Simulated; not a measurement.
# InSb wire along [100], 6 atoms a period, H-terminated: bands by functional and under strain

Wanted: the relaxed geometry and the bands of the InSb wire along [100], 6 atoms a period, H-terminated.

Method: DFT PBE, plane waves, PAW; relaxation of a wire's period, in the first sound run; inputs show where later runs differ.

## (1) The starting structure

The cell holds 16 atoms: 3 In, 10 H and 3 Sb. Cell: a = 13.811 Å, b = 13.811 Å, c = 6.630 Å, α = 90.0°, β = 90.0°, γ = 90.0°. Vacuum lies along a and b. The structure's axis is c.

## (2) The relaxed wire

Band widths follow the bond lengths, so the wire is relaxed first. The atoms and the third cell vector are free; the box across stays fixed as vacuum. A Fermi-Dirac smearing is set since the result may be a metal. The pressure printed is a third of the stress's trace over the whole box, vacuum included; only the stress along the axis is relaxed.

File input.yaml:

```yaml
crystal:
  lattice:
    - [13.811, 0.0, 0.0]
    - [0.0, 13.811, 0.0]
    - [0.0, 0.0, 6.63]
  atoms:
    - { symbol: In, position: [0.439350009, 0.439350009, 0.0] }
    - { symbol: H, position: [0.632519437, 0.632519437, 0.097607395] }
    - { symbol: H, position: [0.364939504, 0.364939504, 0.15500505] }
    - { symbol: Sb, position: [0.559363042, 0.559363042, 0.25] }
    - { symbol: H, position: [0.364939504, 0.75378658, 0.34499495] }
    - { symbol: H, position: [0.75378658, 0.364939504, 0.34499495] }
    - { symbol: In, position: [0.439350009, 0.679376075, 0.5] }
    - { symbol: In, position: [0.679376075, 0.439350009, 0.5] }
    - { symbol: H, position: [0.246180581, 0.486206647, 0.597607395] }
    - { symbol: H, position: [0.486206647, 0.246180581, 0.597607395] }
    - { symbol: H, position: [0.513760513, 0.75378658, 0.65500505] }
    - { symbol: H, position: [0.75378658, 0.513760513, 0.65500505] }
    - { symbol: Sb, position: [0.319336976, 0.559363042, 0.75] }
    - { symbol: Sb, position: [0.559363042, 0.319336976, 0.75] }
    - { symbol: H, position: [0.246180581, 0.632519437, 0.902392605] }
    - { symbol: H, position: [0.632519437, 0.246180581, 0.902392605] }
kpoints:
  mp_grid: { grid: [1, 1, 13] }
scf:
  occupations: { method: fermi_dirac, width: 0.05 }
hamiltonian:
  xc: pbe
relax:
  cell: { fix: [a, b, alpha, beta, gamma] }
  max_steps: 60
```

Started as:

```bash
dft run input.yaml --threads 4 --pin off --max-ram 16384MiB --backend cpu --events-out ev --progress --plain --runs-dir out
```

Numbers of over 12 decimals in the logs are rounded to 6 here.

The program printed:

```text
Engine: dft, aarch64-unknown-linux-gnu
Pseudopotentials: kind: paw
Pseudopotential: In, paw, valence charge 13, recommended cutoff 420 eV (normal), In.paw
Pseudopotential: H, paw, valence charge 1, recommended cutoff 420 eV (normal), H.paw
Pseudopotential: Sb, paw, valence charge 15, recommended cutoff 420 eV (normal), Sb.paw
Functional definition: PBE
  parameter kappa = 0.804
  parameter beta = 0.066725
  exchange = pbe_x(kappa = kappa, mu = beta*pi^2/3)
  correlation = pbe_c(beta = beta)
Crystal: 16 atoms, lattice volume = 1264.631 Å³
Basis set: ecut = 420 eV, 24659 PW (Γ), exchange–correlation on 192×192×90 points (8 copies of the dense FFT grid, shifted against one another)
Bands: 63, of which v1, the nominal top of the filled ones, is band 47 counted from 1 (46 counted from 0)
Symmetry: 2 space group operations
Space group: Cm (ITA 8), of the structure as read, at distance tolerance 1.1e-4 Å
k-points: 7 of 13 (time reversal used)
Non-local potential: In, projectors of the file, l = 0: 2, l = 1: 2, l = 2: 2, l = 3: 2
Non-local potential: H, projectors of the file, l = 0: 2, l = 1: 1
Non-local potential: Sb, projectors of the file, l = 0: 2, l = 1: 2, l = 2: 2, l = 3: 2
PAW form: soft (Blöchl's): semilocal exchange-correlation on the pseudo side does not see the compensation charge
PAW one-centre angular grid: In, 590 points (default); XC on 64 Gauss nodes
PAW one-centre angular grid: H, 110 points (default); XC on 64 Gauss nodes
PAW one-centre angular grid: Sb, 590 points (default); XC on 64 Gauss nodes
Initial density: superposition of atomic densities (neutral atoms: chi_scale 0, normalization atom), corrected by the library's trained network
Initial wavefunctions: pseudopotential atomic-orbital guess
Functional: x = pbe(κ = 0.804, μ = 0.219515), c = pbe(β = 0.066725)
SCF iter   1: F=—  HF=-36400.988585 eV  |F-HF|=—  |Δ(HF+E_count)|=         —  Δρ=2.37e-3  dr2=2.41e-1  ethr=1.77e-3  ⟨swp⟩=9.3  Hψ=2255  notcnv=0  defer=14
preconditioner: auto → Resta (q_TF=auto, 1.769 Å⁻¹)  ε∞=1.4  [insulator: Δε(μ)=3.019 eV  Ē_g=12.674 eV  σ=0.050 eV  W_gap=1.00  n_scr=118 (ndim 8)  ℏωp=8.4 eV  f_vac=0.688  D(μ)=0.00/eV (n_scr^D=0)  ε∞_Penn≈1.4  vacuum switching on, ρ_ref=1.2e-2 e/Å³]
SCF iter   2: F=—  HF=-36400.917398 eV  |F-HF|=—  |Δ(HF+E_count)|=   7.12e-2  Δρ=8.14e-4  dr2=1.66e-2  ethr=2.56e-4  ⟨swp⟩=3.4  Hψ=706  notcnv=0  defer=57
SCF iter   3: F=—  HF=-36400.918190 eV  |F-HF|=—  |Δ(HF+E_count)|=   7.92e-4  Δρ=3.49e-4  dr2=2.85e-3  ethr=1.77e-5  ⟨swp⟩=2.7  Hψ=751  notcnv=0  defer=57
SCF iter   4: F=—  HF=-36400.919098 eV  |F-HF|=—  |Δ(HF+E_count)|=   9.08e-4  Δρ=1.75e-4  dr2=5.16e-4  ethr=3.03e-6  ⟨swp⟩=2.0  Hψ=447  notcnv=0  defer=57
SCF iter   5: F=—  HF=-36400.919481 eV  |F-HF|=—  |Δ(HF+E_count)|=   3.83e-4  Δρ=3.18e-5  dr2=1.85e-5  ethr=5.49e-7  ⟨swp⟩=2.0  Hψ=484  notcnv=0  defer=57
SCF iter   6: F=—  HF=-36400.919571 eV  |F-HF|=—  |Δ(HF+E_count)|=   9.04e-5  Δρ=1.22e-5  dr2=2.41e-6  ethr=1.97e-8  ⟨swp⟩=2.0  Hψ=665  notcnv=0  defer=57
SCF iter   7: F=—  HF=-36400.919572 eV  |F-HF|=—  |Δ(HF+E_count)|=   8.04e-7  Δρ=3.97e-6  dr2=2.59e-7  ethr=2.57e-9  ⟨swp⟩=3.0  Hψ=713  notcnv=0  defer=57
SCF iter   8: F=-36400.919572 eV  HF=-36400.919572 eV  |F-HF|=1.52e-8  |Δ(HF+E_count)|=   1.87e-7  Δρ=1.02e-6  dr2=1.63e-8  ethr=1.06e-10  ⟨swp⟩=5.0  Hψ=1440  notcnv=0
SCF 1 converged in 8 iterations: F = -36400.919572 eV  dr2 = 1.63e-8
  greatest PAW one-centre occupation: 0.995 electrons in one spin orbital (limit 2), on the Sb atom at site 13 (counted from 0), in its partial waves of l = 2
relax step   1: F+E_penalty+E_count = -36400.91957242 eV  Δ(F+E_penalty+E_count) = +0.000e0 eV  max|allowed force component| = 1.178e0 eV/Å  Δτ_max = 0.0000 Å  P = -0.367 GPa  Ω = 1264.631 Å³  fix = [a, b, alpha, beta, gamma]  reactions: a -0.366, b -0.366 GPa; alpha +0.131, beta +0.131, gamma +0.103 GPa/rad  (8 SCF iters, dr2 threshold 1.00e-7 eV, accepted)
Crystal: 16 atoms, lattice volume = 1261.779 Å³
Basis set: ecut = 420 eV, 24587 PW (Γ), exchange–correlation on 192×192×90 points (8 copies of the dense FFT grid, shifted against one another)
Initial density: handed on by an earlier stage of this run
Initial wavefunctions: those handed on with the density
iter 1 solved again at ethr=4.02e-4 eV; its pass at ethr=3.10e-3 eV (dr2=3.78e-1 eV) is discarded
SCF iter   1: F=—  HF=-36401.679447 eV  |F-HF|=—  |Δ(HF+E_count)|=         —  Δρ=5.50e-3  dr2=3.82e-1  ethr=4.02e-4  ⟨swp⟩=4.0  Hψ=2320  notcnv=0
preconditioner: auto → Resta (q_TF=auto, 1.770 Å⁻¹)  ε∞=1.4  [insulator: Δε(μ)=3.273 eV  Ē_g=12.673 eV  σ=0.050 eV  W_gap=1.00  n_scr=118 (ndim 8)  ℏωp=8.4 eV  f_vac=0.694  D(μ)=0.00/eV (n_scr^D=0)  ε∞_Penn≈1.4  vacuum switching on, ρ_ref=1.2e-2 e/Å³]
SCF iter   2: F=—  HF=-36401.579379 eV  |F-HF|=—  |Δ(HF+E_count)|=   1.00e-1  Δρ=2.72e-3  dr2=5.31e-2  ethr=4.02e-4  ⟨swp⟩=4.6  Hψ=823  notcnv=0
SCF iter   3: F=—  HF=-36401.575005 eV  |F-HF|=—  |Δ(HF+E_count)|=   4.37e-3  Δρ=8.22e-4  dr2=9.73e-3  ethr=5.65e-5  ⟨swp⟩=2.9  Hψ=853  notcnv=0  defer=68
SCF iter   4: F=—  HF=-36401.573904 eV  |F-HF|=—  |Δ(HF+E_count)|=   1.10e-3  Δρ=2.08e-4  dr2=1.06e-3  ethr=1.03e-5  ⟨swp⟩=2.1  Hψ=636  notcnv=0  defer=68
SCF iter   5: F=—  HF=-36401.573885 eV  |F-HF|=—  |Δ(HF+E_count)|=   1.89e-5  Δρ=5.80e-5  dr2=3.70e-5  ethr=1.13e-6  ⟨swp⟩=2.6  Hψ=646  notcnv=0  defer=68
SCF iter   6: F=—  HF=-36401.573905 eV  |F-HF|=—  |Δ(HF+E_count)|=   2.01e-5  Δρ=1.52e-5  dr2=3.22e-6  ethr=3.93e-8  ⟨swp⟩=3.0  Hψ=730  notcnv=0  defer=68
SCF iter   7: F=-36401.573907 eV  HF=-36401.573907 eV  |F-HF|=2.83e-8  |Δ(HF+E_count)|=   1.52e-6  Δρ=4.59e-6  dr2=3.10e-7  ethr=1.70e-9  ⟨swp⟩=5.0  Hψ=1417  notcnv=0
SCF 2 converged in 7 iterations: F = -36401.573907 eV  dr2 = 3.10e-7
relax step   2: F+E_penalty+E_count = -36401.57390686 eV  Δ(F+E_penalty+E_count) = -6.543e-1 eV  max|allowed force component| = 5.633e-1 eV/Å  Δτ_max = 0.1946 Å  P = -0.049 GPa  Ω = 1261.779 Å³  energy of the carried Pulay correction = +3.516e-4 eV  fix = [a, b, alpha, beta, gamma]  reactions: a -0.080, b -0.080 GPa; alpha +0.017, beta +0.017, gamma -0.075 GPa/rad  (7 SCF iters, dr2 threshold 1.60e-6 eV, accepted)
Crystal: 16 atoms, lattice volume = 1262.167 Å³
iter 1 solved again at ethr=2.31e-4 eV; its pass at ethr=3.10e-3 eV (dr2=2.17e-1 eV) is discarded
SCF iter   1: F=—  HF=-36401.702794 eV  |F-HF|=—  |Δ(HF+E_count)|=         —  Δρ=5.01e-3  dr2=2.22e-1  ethr=2.31e-4  ⟨swp⟩=3.9  Hψ=2187  notcnv=0
[...]
relax step  16: F+E_penalty+E_count = -36401.72544064 eV  Δ(F+E_penalty+E_count) = -4.804e-6 eV  max|allowed force component| = 8.201e-3 eV/Å  Δτ_max = 0.0246 Å  P = -0.003 GPa  Ω = 1293.665 Å³  energy of the carried Pulay correction = -3.534e-3 eV  fix = [a, b, alpha, beta, gamma]  reactions: a -0.006, b -0.006 GPa; alpha +0.000, beta +0.000, gamma +0.002 GPa/rad  (7 SCF iters, dr2 threshold 2.01e-8 eV, accepted)
relax step  17: F+E_penalty+E_count = -36401.72495546 eV  Δ(F+E_penalty+E_count) = +4.852e-4 eV  max|allowed force component| = 1.011e-2 eV/Å  Δτ_max = 0.0215 Å  P = -0.005 GPa  Ω = 1299.999 Å³  energy of the carried Pulay correction = -4.295e-3 eV  fix = [a, b, alpha, beta, gamma]  reactions: a -0.007, b -0.007 GPa; alpha +0.000, beta +0.000, gamma +0.002 GPa/rad  (9 SCF iters, accepted)
relax step  18: F+E_penalty+E_count = -36401.72426182 eV  Δ(F+E_penalty+E_count) = +6.936e-4 eV  max|allowed force component| = 8.506e-3 eV/Å  Δτ_max = 0.0271 Å  P = -0.004 GPa  Ω = 1307.563 Å³  energy of the carried Pulay correction = -5.198e-3 eV  fix = [a, b, alpha, beta, gamma]  reactions: a -0.006, b -0.006 GPa; alpha +0.000, beta +0.000, gamma +0.002 GPa/rad  (7 SCF iters, dr2 threshold 6.39e-9 eV, accepted)
relax step  19: F+E_penalty+E_count = -36401.72399614 eV  Δ(F+E_penalty+E_count) = +2.657e-4 eV  max|allowed force component| = 6.467e-3 eV/Å  Δτ_max = 0.0134 Å  P = -0.003 GPa  Ω = 1310.517 Å³  energy of the carried Pulay correction = -5.549e-3 eV  fix = [a, b, alpha, beta, gamma]  reactions: a -0.003, b -0.003 GPa; alpha +0.001, beta +0.001, gamma +0.001 GPa/rad  (8 SCF iters, accepted)
Basis set: ecut = 420 eV, 25635 PW (Γ), exchange–correlation on 192×192×96 points (8 copies of the dense FFT grid, shifted against one another)
Initial wavefunctions: pseudopotential atomic-orbital guess (no wavefunctions were taken with the density)
iter 1 solved again at ethr=8.09e-7 eV; its pass at ethr=3.10e-3 eV (dr2=7.60e-4 eV) is discarded
SCF iter   1: F=—  HF=-36401.725135 eV  |F-HF|=—  |Δ(HF+E_count)|=         —  Δρ=7.80e-5  dr2=4.77e-6  ethr=8.09e-7  ⟨swp⟩=3.6  Hψ=3494  notcnv=0
preconditioner: auto → Resta (q_TF=auto, 1.759 Å⁻¹)  ε∞=1.4  [insulator: Δε(μ)=3.423 eV  Ē_g=12.756 eV  σ=0.050 eV  W_gap=1.00  n_scr=118 (ndim 8)  ℏωp=8.2 eV  f_vac=0.707  D(μ)=0.00/eV (n_scr^D=0)  ε∞_Penn≈1.4  vacuum switching on, ρ_ref=1.2e-2 e/Å³]
SCF iter   2: F=—  HF=-36401.728736 eV  |F-HF|=—  |Δ(HF+E_count)|=   3.60e-3  Δρ=3.90e-5  dr2=1.08e-6  ethr=5.07e-9  ⟨swp⟩=3.1  Hψ=961  notcnv=0
SCF iter   3: F=—  HF=-36401.730349 eV  |F-HF|=—  |Δ(HF+E_count)|=   1.61e-3  Δρ=4.98e-6  dr2=1.13e-7  ethr=1.15e-9  ⟨swp⟩=3.0  Hψ=713  notcnv=0
SCF iter   4: F=—  HF=-36401.730391 eV  |F-HF|=—  |Δ(HF+E_count)|=   4.29e-5  Δρ=9.68e-7  dr2=1.27e-8  ethr=1.21e-10  ⟨swp⟩=3.0  Hψ=901  notcnv=0
SCF iter   5: F=—  HF=-36401.730393 eV  |F-HF|=—  |Δ(HF+E_count)|=   1.26e-6  Δρ=3.57e-7  dr2=3.17e-9  ethr=1.35e-11  ⟨swp⟩=2.0  Hψ=770  notcnv=0
SCF iter   6: F=—  HF=-36401.730393 eV  |F-HF|=—  |Δ(HF+E_count)|=   1.48e-7  Δρ=1.05e-7  dr2=1.60e-10  ethr=3.37e-12  ⟨swp⟩=3.0  Hψ=770  notcnv=0
SCF iter   7: F=-36401.730393 eV  HF=-36401.730393 eV  |F-HF|=8.73e-11  |Δ(HF+E_count)|=   1.60e-8  Δρ=3.05e-8  dr2=2.37e-11  ethr=1.00e-12  ⟨swp⟩=5.0  Hψ=1414  notcnv=0
SCF 20 converged in 7 iterations: F = -36401.730393 eV  dr2 = 2.37e-11
relax step  20: F+E_penalty+E_count = -36401.73039292 eV  Δ(F+E_penalty+E_count) = -6.397e-3 eV  max|allowed force component| = 7.197e-3 eV/Å  Δτ_max = 0.0000 Å  P = -0.001 GPa  Ω = 1310.517 Å³  fix = [a, b, alpha, beta, gamma]  reactions: a -0.002, b -0.002 GPa; alpha +0.001, beta +0.001, gamma +0.001 GPa/rad  stress off target by 2.11e-3 GPa on what of the cell is left free  SCF on the basis re-selected at this cell (its energy is not comparable with the rows above)  (7 SCF iters)
basis re-selected at this cell: Δ(F+E_penalty+E_count) = -6.397e-3 eV, ΔP = +0.002 GPa vs the last step (what re-selecting the basis moved, of the pressure what is left beyond the Pulay correction that the steps carried, after the strain that the cell walked since its last selection, with what the two solves' SCF thresholds leave and, on support functions, any second-order correction that the steps lacked; it is no measure of the basis error at this ecutwfc). The dense FFT grid was sized anew with the basis: this SCF ran on 96×96×48 points, the steps before it on 96×96×45, so part of this shift can come from that change (see relax.cell in the input reference). [rest of the remark cut]
SCF converged after 7 iterations
Free energy (F): -36401.730393 eV
Harris-Foulkes:  -36401.730393 eV  (|F-HF|=8.73e-11)
Internal energy: -36401.730393 eV  (E = F + TS)
E sigma→0 (E₀):  -36401.730393 eV
Fermi energy:    -2.257175 eV
--- Per-component energies (eV) ---
  E_band       = -1688.432663
  E_kinetic    = 1475.715852
  E_local      = -27743.653350  (includes V_loc(G=0)·N_el)
  E_nonlocal   = 2206.099077
  E_hartree    = 12738.405380
  E_xc         = -1143.040255
  E_vxc        = -691.789738  (∫ρ·V_xc dr)
  E_paw        = -26202.291671  (= ΣΔE_a)
  E_vpaw       = -2411.604038  (= ΣTr[D̂ρ^β])
  E_aug_tail   = -0.011198  (compensation charges beyond the density's cutoff)
  E_ewald      = 2267.045772
  E_smearing   = -0.000000  (= −TS)
  E_closure    = 0.000000  (closes the sum)
  Σ components = -36401.730393   (vs F -36401.730393, Δ=0.00e0)
--- Forces (eV/Å), atoms counted from 1 ---
  atom   1  In    -0.00005046    -0.00005046    -0.00292897
  atom   2  H      0.00239264     0.00239264    -0.00184215
  atom   3  H     -0.00151353    -0.00151353     0.00024215
  atom   4  Sb    -0.00240200    -0.00240200     0.00384883
  atom   5  H      0.00041306     0.00035324    -0.00120519
  atom   6  H      0.00035324     0.00041306    -0.00120519
  atom   7  In     0.00142466     0.00184577     0.00319409
  atom   8  In     0.00184577     0.00142466     0.00319409
  atom   9  H      0.00306964     0.00404590     0.00303380
  atom  10  H      0.00404590     0.00306964     0.00303380
  atom  11  H     -0.00255931    -0.00315011    -0.00212824
  atom  12  H     -0.00315011    -0.00255931    -0.00212824
  atom  13  Sb    -0.00719726     0.00200976    -0.00085744
  atom  14  Sb     0.00200976    -0.00719726    -0.00085744
  atom  15  H      0.00366871    -0.00234989    -0.00169666
  atom  16  H     -0.00234989     0.00366871    -0.00169666
  max |Σ_I F_I| component: 8.09e-7 eV/Å
--- Stress (GPa, compression-positive) ---
       -0.001841      -0.001476      -0.001126
       -0.001476      -0.001841      -0.001126
       -0.001126      -0.001126       0.002107
  P = ⅓ Tr σ = -0.0005 GPa (-0.005 kbar)
--- Relaxed structure (19 steps of the walk, 18 accepted, 1 SCFs on fresh bases) ---
  F+E_penalty+E_count = -36401.73039292 eV   max|allowed force component| = 7.197e-3 eV/Å   (the final SCF, on the basis selected at the relaxed cell)
  cell:  # Å, volume = 1310.5167 Å³
    - [13.811, 0, 0]
    - [0, 13.811, 0]
    - [0, 0, 6.870563]
  atoms:
    - { symbol: In, position: [0.432713, 0.432713, 0.029528] }
    - { symbol: H, position: [0.610113, 0.610113, 0.116186] }
    - { symbol: H, position: [0.350725, 0.350725, 0.127527] }
    - { symbol: Sb, position: [0.545847, 0.545847, 0.286206] }
    - { symbol: H, position: [0.339933, 0.729153, 0.318006] }
    - { symbol: H, position: [0.729153, 0.339933, 0.318006] }
    - { symbol: In, position: [0.433365, 0.696370, 0.472750] }
    - { symbol: In, position: [0.696370, 0.433365, 0.472750] }
    - { symbol: H, position: [0.254356, 0.503925, 0.652038] }
    - { symbol: H, position: [0.503925, 0.254356, 0.652038] }
    - { symbol: H, position: [0.509950, 0.769222, 0.607831] }
    - { symbol: H, position: [0.769222, 0.509950, 0.607831] }
    - { symbol: Sb, position: [0.344342, 0.568559, 0.763977] }
    - { symbol: Sb, position: [0.568559, 0.344342, 0.763977] }
    - { symbol: H, position: [0.267571, 0.634814, 0.906980] }
    - { symbol: H, position: [0.634814, 0.267571, 0.906980] }
```

The job ended after 4.4 min (4 threads of Arm Neoverse V1, shared host; peak memory 2.1 GiB).

Step by step:

| step | energy less that of the first step (eV) | largest force component (eV/Å) | pressure (GPa) | volume (Å³) |
| --- | --- | --- | --- | --- |
| 1 | 0.0000 | 1.1779 | -0.37 | 1264.63 |
| 2 | -0.6543 | 0.5633 | -0.05 | 1261.78 |
| 3 | -0.7418 | 0.1715 | 0.04 | 1262.17 |
| 4 | -0.7726 | 0.0819 | 0.01 | 1264.20 |
| 5 | -0.7937 | 0.0512 | 0.00 | 1269.47 |
| 6 | -0.7671 | 0.1442 | -0.02 | 1259.31 |
| 7 | -0.8016 | 0.0145 | 0.01 | 1266.47 |
| 8 | -0.8042 | 0.0073 | 0.00 | 1268.53 |
| 9 | -0.8055 | 0.0305 | -0.01 | 1273.26 |
| 10 | -0.8059 | 0.0239 | 0.01 | 1274.72 |
| 11 | -0.8063 | 0.0114 | 0.01 | 1276.66 |
| 12 | -0.8064 | 0.0119 | 0.00 | 1280.16 |
| 13 | -0.8062 | 0.0191 | 0.00 | 1283.69 |
| 14 | -0.8059 | 0.0131 | 0.00 | 1287.36 |
| 15 | -0.8059 | 0.0179 | 0.00 | 1288.91 |
| 16 | -0.8059 | 0.0082 | 0.00 | 1293.67 |
| 17 | -0.8054 | 0.0101 | 0.00 | 1300.00 |
| 18 | -0.8047 | 0.0085 | 0.00 | 1307.56 |
| 19 | -0.8044 | 0.0065 | 0.00 | 1310.52 |
| 20* | -0.8108 | 0.0072 | 0.00 | 1310.52 |

Relaxation steps marked * repeat the geometry before them on a plane-wave basis chosen anew for their cell, so energy and pressure can jump there. Relaxation step 6 was tried and not accepted.

Forces are held to the 2 operations that the run works with; a distortion that breaks them can't arise in this run.

| cell as run | before | after | change |
| --- | --- | --- | --- |
| c (Å) | 6.630 | 6.871 | +3.6 % |

The atoms that moved most (Å, along periodic axes as changes of fractional coordinates times the final cell, across vacuum about the mean position):

| atom | dx | dy | dz | length |
| --- | --- | --- | --- | --- |
| H6 | -0.340 | -0.345 | -0.185 | 0.519 |
| H5 | -0.345 | -0.340 | -0.185 | 0.519 |
| H10 | 0.245 | 0.113 | 0.374 | 0.461 |
| H9 | 0.113 | 0.245 | 0.374 | 0.461 |
| H2 | -0.309 | -0.309 | 0.128 | 0.456 |
| H11 | -0.053 | 0.213 | -0.324 | 0.391 |
| H12 | 0.213 | -0.053 | -0.324 | 0.391 |
| Sb13 | 0.345 | 0.127 | 0.096 | 0.380 |

Numbers from this step:

| Item | Value |
| --- | --- |
| cell length along the wire | 6.871 Å |

The cell's length comes to 6.871 Å with spin left out.

(Part 1 of 3 ends here.)

[Logs are printed without paths, hosts, clocks, repeated set-up lines and the standing remarks that a program may print on its own settings, such as how far it seeks lower states.]

[Hosts, paths, dates, database ids (printed as entryN), source tags and the programs' standing remarks are cut or masked in the printed files.]
